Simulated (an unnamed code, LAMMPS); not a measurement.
# How settings change the result for glassy 46SiO2-16Al2O3-16BaO-16Li2O-5Sc2O3 (mol %) (121 atoms), part 2 of 3

One fixed geometry of glassy 46SiO2-16Al2O3-16BaO-16Li2O-5Sc2O3 (mol %) (121 atoms) is solved on a ladder of settings. A setting counts as converged where the r.m.s. difference of forces stays under 1 % of the r.m.s. force.

unnamed code; Kohn-Sham DFT, PBE, PAW (set soft_2), plane waves.

The cell: 17 Si, 12 Al, 6 Ba, 12 Li, 4 Sc and 70 O. The quench rate of 300 K/ps far exceeds what a furnace or splat quench reaches. The starting topology of bonds comes from the classical model. Only the Γ point is sampled in the main run, in a cell whose shortest periodic width is 12 Å. The levels lack spin–orbit coupling.

So far. Step 4 (Cutoff 500 eV): Forces differ from the reference by 0.52 meV/Å r.m.s., 0.058 % of their size, well within a tolerance of 1 %; the energy by -2.9 meV/atom. Step 5 (Dispersion D4): Forces differ from the reference by 13 meV/Å r.m.s., 1.5 % of their size; the pressure by -2.2 GPa.

## (6) Functional r2SCAN (500 eV)

The meta-GGA r2SCAN uses the kinetic energy density as well as the density and its gradient. Besides, the cutoff goes from 420 to 500 eV.

This step: Kohn-Sham DFT, r2SCAN, PAW (set soft_2), plane waves (unnamed code).

The input, input.yaml:

```yaml
crystal:
  lattice:
    - [11.53029, 0.0, 0.0]
    - [0.0, 11.53029, 0.0]
    - [0.0, 0.0, 11.53029]
  atoms:
    [... the 121 atom lines of step 3 ...]
kpoints:
  mp_grid: { grid: [1, 1, 1] }
hamiltonian:
  xc: r2scan
scf:
  occupations: { method: fixed }
output:
  forces: true
  stress: true
  populations: true
  dos:
    method: { smearing: { sigma: 0.08 } }
    de: 0.1
    projected: { site_lists: { Al: [Al], Ba: [Ba], Li: [Li], O: [O], Sc: [Sc] } }
  eigenvalues: true
```

Run with:

```sh
$ dft run input.yaml --threads 4 --pin off --max-ram 8192MiB --backend cpu --events-out ev --progress --plain --runs-dir out
```

Numbers of over 12 decimals in the logs are rounded to 6 here.

Output:

```text
[...]
Crystal: 121 atoms, lattice volume = 1532.924 Å³
Basis set: ecut = 500 eV, 38911 PW (Γ), exchange–correlation on 360×360×360 points (64 copies of the dense FFT grid, shifted against one another)
Bands: 453, of which v1, the nominal top of the filled ones, is band 332 counted from 1 (331 counted from 0)
Symmetry: 1 space group operations
[...]
k-points: 1
[...]
SCF iter   1: F=—  HF=-104136.149185 eV  |F-HF|=—  |Δ(HF+E_count)|=         —  Δρ=8.71e-3  dr2=1.36e0  dr2_τ=8.00e0  ethr=1.77e-3  ⟨swp⟩=4.0  Hψ=1707  notcnv=0  defer=118
[...]
SCF iter   9: F=—  HF=-104139.530978 eV  |F-HF|=—  |Δ(HF+E_count)|=   6.84e-7  Δρ=4.74e-6  dr2=3.05e-7  dr2_τ=4.04e-8  ethr=2.27e-10  ⟨swp⟩=2.0  Hψ=667  notcnv=0  defer=114
SCF iter  10: F=-104139.530978 eV  HF=-104139.530978 eV  |F-HF|=1.24e-8  |Δ(HF+E_count)|=   7.60e-9  Δρ=2.06e-6  dr2=6.60e-8  dr2_τ=8.56e-9  ethr=1.51e-11  ⟨swp⟩=22.0  Hψ=3567  notcnv=0
SCF 1 converged in 10 iterations: F = -104139.530978 eV  dr2 = 6.60e-8
[...]
SCF converged after 10 iterations
Free energy (F): -104139.530978 eV
[...]
Internal energy: -104139.530978 eV  (E = F + TS)
E sigma→0 (E₀):  -104139.530978 eV
Fermi energy:    4.978803 eV
[...]
Σ components = -104139.530978   (vs F -104139.530978, Δ=0.00e0)
--- Forces (eV/Å), atoms counted from 1 ---
  atom   1  Si    -0.17159936    -0.61473975     0.46293001
  atom   2  Si     1.47121816     0.09976569     0.86017609
  atom   3  Si    -1.09656975    -0.10165746    -0.34825226
  atom   4  Si     1.46515041    -0.34657735     0.45324403
[...]
atom 121  O      1.03822980    -0.49114451    -0.59529207
  max |Σ_I F_I| component: 3.02e-4 eV/Å
--- Stress (GPa, compression-positive) ---
        0.603898      -1.366643       0.129596
       -1.366645       2.309715      -0.376665
        0.129597      -0.376659       1.468315
  P = ⅓ Tr σ = 1.4606 GPa (14.606 kbar)
--- Band table (eV) ---
[...]
--- Löwdin populations: 121 sites ---
  site symbol       q [e]
     0     Si      2.3438
     1     Si      2.2344
     2     Si      2.2067
[...]
120      O      6.9719
  spilling = 0.011025 (of n_electrons = 664.000000)
```

The job ended after 82 s (4 threads of Arm Neoverse V2, shared host; peak memory 4.8 GiB).

Forces differ from the reference by 142 meV/Å r.m.s., 16 % of their size; the pressure by -4.1 GPa and the gap by +0.48 eV. It took 82 s and 10 cycles; the reference's time can't be set against it, since the two runs asked for unlike analyses.

## (7) K-mesh 2×2×2

A denser mesh tests the sampling of the Brillouin zone.

This step: Kohn-Sham DFT, PBE, PAW (set soft_2), plane waves (unnamed code).

input.yaml, the sections that differ from step 6:

```yaml
kpoints:
  mp_grid: { grid: [2, 2, 2] }
hamiltonian:
  xc: pbe
output:
  forces: true
  stress: true
  populations: true
  dos:
    method: { smearing: { sigma: 0.15 } }
    de: 0.1
    projected: { site_lists: { Al: [Al], Ba: [Ba], Li: [Li], O: [O], Sc: [Sc] } }
  eigenvalues: true
# crystal, scf: as in step 6
```

Output:

```text
[...]
Crystal: 121 atoms, lattice volume = 1532.924 Å³
Basis set: ecut = 420 eV, 30047 PW (Γ), exchange–correlation on 160×160×160 points (8 copies of the dense FFT grid, shifted against one another)
Bands: 453, of which v1, the nominal top of the filled ones, is band 332 counted from 1 (331 counted from 0)
Symmetry: 1 space group operations
[...]
k-points: 8
[...]
SCF iter   1: F=—  HF=-103833.103017 eV  |F-HF|=—  |Δ(HF+E_count)|=         —  Δρ=2.11e-3  dr2=8.87e-2  ethr=1.77e-3  ⟨swp⟩=4.6  Hψ=13296  notcnv=0  defer=910
[...]
SCF iter   9: F=—  HF=-103833.103639 eV  |F-HF|=—  |Δ(HF+E_count)|=   3.49e-7  Δρ=3.94e-6  dr2=2.50e-7  ethr=2.70e-10  ⟨swp⟩=2.0  Hψ=5340  notcnv=0  defer=923
SCF iter  10: F=-103833.103640 eV  HF=-103833.103640 eV  |F-HF|=3.17e-8  |Δ(HF+E_count)|=   1.21e-7  Δρ=1.46e-6  dr2=3.90e-8  ethr=1.51e-11  ⟨swp⟩=21.9  Hψ=27259  notcnv=0
SCF 1 converged in 10 iterations: F = -103833.103640 eV  dr2 = 3.90e-8
[...]
SCF converged after 10 iterations
Free energy (F): -103833.103640 eV
[...]
Internal energy: -103833.103640 eV  (E = F + TS)
E sigma→0 (E₀):  -103833.103640 eV
Fermi energy:    5.336634 eV
[...]
Σ components = -103833.103640   (vs F -103833.103640, Δ=0.00e0)
--- Forces (eV/Å), atoms counted from 1 ---
  atom   1  Si    -0.19234576    -0.67136985     0.53122438
  atom   2  Si     1.50771285     0.13928008     0.85282886
  atom   3  Si    -1.07088171    -0.16032846    -0.29044876
  atom   4  Si     1.43467655    -0.28057508     0.31407968
[...]
atom 121  O      1.22574663    -0.50843528    -0.77318556
  max |Σ_I F_I| component: 3.38e-5 eV/Å
--- Stress (GPa, compression-positive) ---
        4.783527      -1.245098       0.123411
       -1.245095       6.397295      -0.395879
        0.123413      -0.395887       5.554637
  P = ⅓ Tr σ = 5.5785 GPa (55.785 kbar)
--- Band table (eV; the first three rows and the last of 8) ---
[...]
--- Löwdin populations: 121 sites ---
  site symbol       q [e]
     0     Si      2.4107
     1     Si      2.3010
     2     Si      2.2715
[...]
120      O      6.9393
  spilling = 0.011124 (of n_electrons = 664.000000)
```

Wall time 6 min (4 threads); peak memory 5.8 GiB; 23 min of CPU time.

The program notes that it cut back its work space to fit the memory limit.

Forces differ from the reference by 2.9 meV/Å r.m.s., 0.33 % of their size, within a tolerance of 1 %; the energy by -0.54 meV/atom. It took 6 min and 10 cycles; the reference's time can't be set against it, since the two runs asked for unlike analyses.

## (8) Cost against change

Differences are against the plane-wave reference (Kohn-Sham DFT, PBE, PAW (set soft_2), plane waves), whose r.m.s. force component is 0.899 eV/Å. Energies are set beside the reference only for runs with its functional, potentials and electron count. The program adds a Pulay correction for the finite basis to its stress, so pressure follows the cutoff otherwise than in a code without one. Times are for 4 threads of Arm Neoverse V2, shared host. The reference's time includes grids, which some other runs skip.

```
                       run  Δ force, r.m.s. (meV/Å)  share of r.m.s. force (%)  Δ energy (meV/atom)  Δ pressure (GPa)  Δ gap (eV)  cycles   time  host memory (GiB)
                 reference                        -                          -                    -                 -           -      10   37 s                2.3
             cutoff 500 eV                    0.518                     0.0576                -2.86            0.0126      6.0e-4      10   47 s                2.9
             dispersion D4                     13.3                       1.48                    -             -2.20           0      10   37 s                2.3
functional r2SCAN (500 eV)                      142                       15.8                    -             -4.12       0.477      10   82 s                4.8
              k-mesh 2×2×2                     2.94                      0.327               -0.538            0.0019     -8.0e-4      10  6 min                5.8
```

## (9) What the reference run shows

The comparisons rest on this run, so its electronic structure is set out here.

Neighbours are counted within 2.08 Å (O-Si), 2.19 Å (O-Al), 2.33 Å (O-Li), 3.29 Å (O-Ba), 2.76 Å (O-Sc).

Length of the force by element and coordination:

```
element  coordination  atoms  mean length of the force (eV/Å)  spread  least   most
     Al           all     12                            0.919   0.455  0.129   1.84
     Al             4     11                            0.943   0.468  0.129   1.84
     Al             5      1                            0.652       0  0.652  0.652
     Ba           all      6                            0.599   0.321  0.127  0.978
     Ba             5      1                            0.262       0  0.262  0.262
     Ba             6      2                            0.933  0.0447  0.888  0.978
     Ba             7      1                            0.819       0  0.819  0.819
     Ba             8      2                            0.325   0.197  0.127  0.522
     Li           all     12                            0.486   0.194  0.195  0.936
     Li             2      1                            0.356       0  0.356  0.356
     Li             3      7                            0.416   0.153  0.195  0.641
     Li             4      4                            0.640   0.186  0.479  0.936
      O           all     70                             1.73   0.633  0.444   3.33
      O             2     11                             1.28   0.604  0.444   2.79
      O             3     41                             1.75   0.562  0.716   2.93
      O             4     17                             2.00   0.670  0.862   3.33
      O             5      1                             1.53       0   1.53   1.53
     Sc           all      4                             1.59   0.311   1.29   2.09
     Sc             5      2                             1.73   0.361   1.37   2.09
     Sc             6      2                             1.44   0.150   1.29   1.59
     Si           all     17                             1.10   0.573  0.281   2.62
```

Löwdin charges by element and coordination (they lack the spilled electrons, 0.061 e an atom on average):

```
element  coordination  atoms  mean charge (e)  spread   least    most
     Al           all     12             1.25   0.041    1.16    1.31
     Al             4     11             1.26  0.0417    1.16    1.31
     Al             5      1             1.22       0    1.22    1.22
     Ba           all      6             1.89  0.0199    1.87    1.93
     Ba             5      1             1.87       0    1.87    1.87
     Ba             6      2             1.88   0.006    1.88    1.89
     Ba             7      1             1.93       0    1.93    1.93
     Ba             8      2             1.88  7.0e-4    1.88    1.88
     Li           all     12            0.780  0.0189   0.736   0.801
     Li             2      1            0.800       0   0.800   0.800
     Li             3      7            0.776  0.0202   0.736     0.8
     Li             4      4            0.783  0.0148   0.760   0.801
      O           all     70           -0.886  0.0752   -1.09  -0.757
      O             2     11           -0.830  0.0351  -0.905  -0.787
      O             3     41           -0.873  0.0613   -1.02  -0.757
      O             4     17           -0.944  0.0708   -1.04  -0.846
      O             5      1            -1.09       0   -1.09   -1.09
     Sc           all      4             1.32  0.0195    1.30    1.35
     Sc             5      2             1.33  0.0259    1.30    1.35
     Sc             6      2             1.31  0.0049    1.31    1.32
     Si           all     17             1.67  0.0402    1.59    1.73
```

States in the cell by windows of 1 eV, zero at the Fermi level; the larger projections on atomic orbitals stand beside the total:

```
from (eV)  to (eV)  total   O p  Sc d   O s  Ba p
      -18      -17   47.9   0.5   0.3  37.8   0.1
      -17      -16   28.8   0.3   0.1  23.3   0.1
      -16      -15    2.7   0.0   0.1   2.3   0.0
      -15      -13    0.0   0.0   0.0   0.0   0.0
      -13      -12    0.6   0.0   0.0   0.0   0.6
      -12      -11   29.1   0.8   0.0   0.2  27.7
      -11      -10    6.3   0.2   0.0   0.1   5.9
      -10       -9    4.7   3.2   0.0   0.3   0.0
       -9       -8    9.3   6.4   0.0   0.6   0.0
       -8       -7   11.5   8.3   0.0   0.5   0.0
       -7       -6   24.0  17.9   0.2   0.7   0.1
       -6       -5   33.8  25.9   0.6   1.2   0.1
       -5       -4   61.7  49.7   0.9   2.1   0.2
       -4       -3   71.8  62.1   1.1   1.5   0.2
       -3       -2   82.1  75.1   1.1   0.7   0.3
       -2       -1   84.0  79.2   0.7   0.4   0.2
       -1        0   36.0  34.3   0.3   0.1   0.1
        0        1    1.1   1.1   0.0   0.0   0.0
        1        3    0.0   0.0   0.0   0.0   0.0
        3        4    8.9   0.5   5.6   0.5   0.0
        4        5   32.7   2.6  17.5   1.0   0.0
```

With fixed occupations the program's Fermi level is the highest filled level; weight inside the gap is the broadening of levels at its edges.

Between -26 and -18 eV lie 65 more states.

The stored curve holds about 600 of the 664 electrons; the rest, give or take the few that broadening carries across the Fermi level, lie in deeper levels below its range.

Not all projections were asked for or kept, so they needn't add up to the total.

The levels nearest the highest filled one (over half full), pooled over k-points and spins:

```
level less the highest filled one (eV)  occupation
                                -0.398           2
                                -0.394           2
                                -0.382           2
                                -0.281           2
                                -0.225           2
                                     0           2
                                  3.50           0
                                  3.70           0
                                  3.78           0
                                  3.96           0
                                  4.01           0
                                  4.06           0
```

Electrostatic potential energy in the ac plane at fractional y = 0.467, with atoms of Si and Al and Ba and Li and O within 0.2 Å of it. With pseudopotentials it is smooth inside the atoms' cores, unlike the true potential.

Ten even steps from '0' (-33 eV) to '9' (11 eV), each cell a mean:
```
88864235789999999999746999997216
57888778997569999987514899998633
05899999982028999987668999997200
05789998995359999998889999997100
57889865689999999999999999964432
89999731379999999999999999831588
99999854589999999999999999977899
99999988899999999999999999999999
88899999999999888899999999999999
75579998899998777889999999999998
52268987888988777889999999964588
64479866789998888899999987710069
98899988899999989999998876631279
99999999999999999999721477788999
98889999998899999999600388899999
86678877876678999987755899999999
65457301564457423765557999999987
55567301565466100455556899999401
78778877887678524765556799887401
99888889988888889887773377555678
99886557888887568899986675577579
99852012688885236899999986566579
98730000478886558999999998666679
99730001479998889999999999986116
```
Columns run along a (11.5 Å; values clipped at the 3rd and 97th percentile), rows up along c (11.5 Å). Atoms in or near the plane, at fractional coordinates: Si at (0.97, 0.86), Al at (0.86, 0.13), Ba at (0.17, 0.04), Li at (0.22, 0.76), O at (0.89, 0.50), O at (0.48, 0.26).

Valence density in the ac plane at fractional y = 0.467, with atoms of Si and Al and Ba and Li and O within 0.2 Å of it. It is the smooth field of the valence electrons, not physical close to the nuclei.

Ten steps, logarithmic in the rise over the least value, from '0' (0.0 e/Å³) to '9' (6.9 e/Å³), each cell a mean:
```
42235555323332111124676421135786
32223332246764211124687521124555
34443211258985311124565321123332
45554211246774211122332111244432
34554245423432111222111012467643
22332279721110001221100013578643
11111156410110001111000002456531
00000110001221110000000000122210
00001111112232221100000000011100
25421223222223332100000001123321
59842355431122332100000012467642
36632466531111222100111123589963
11112345421100010001345433578853
11111222211100000013588743345431
11111222211111111113689752221111
21123565432122344323466531111122
42235798642135787532233210012455
64235798642236899642123321124788
63223565432134787532345542225788
32112222211112343222357754223555
11124443211012441111346653211232
11246666421005883001123332112332
22356556531003651101111111134554
32356566521111111112343211136886
```
Columns run along a (11.5 Å), rows up along c (11.5 Å). Atoms in or near the plane, at fractional coordinates: Si at (0.97, 0.86), Al at (0.86, 0.13), Ba at (0.17, 0.04), Li at (0.22, 0.76), O at (0.89, 0.50), O at (0.48, 0.26).

Mean Löwdin charges: Al +1.25, Ba +1.89, Li +0.78, O -0.89, Sc +1.32, Si +1.67 e (they miss 1.1 % of the electrons, so they add up to more than the cell's charge). The largest share in the top eV of filled states is O p (98 % of the projected weight), and in the lowest eV of empty states Sc d (73 % of the projected weight).

[end of part 2 of 3]

[Logs are printed without paths, hosts, clocks, repeated set-up lines and the standing remarks that a program may print on its own settings, such as how far it seeks lower states.]

[Hosts, paths, dates, database ids (printed as entryN), source tags and the programs' standing remarks are cut or masked in the printed files.]
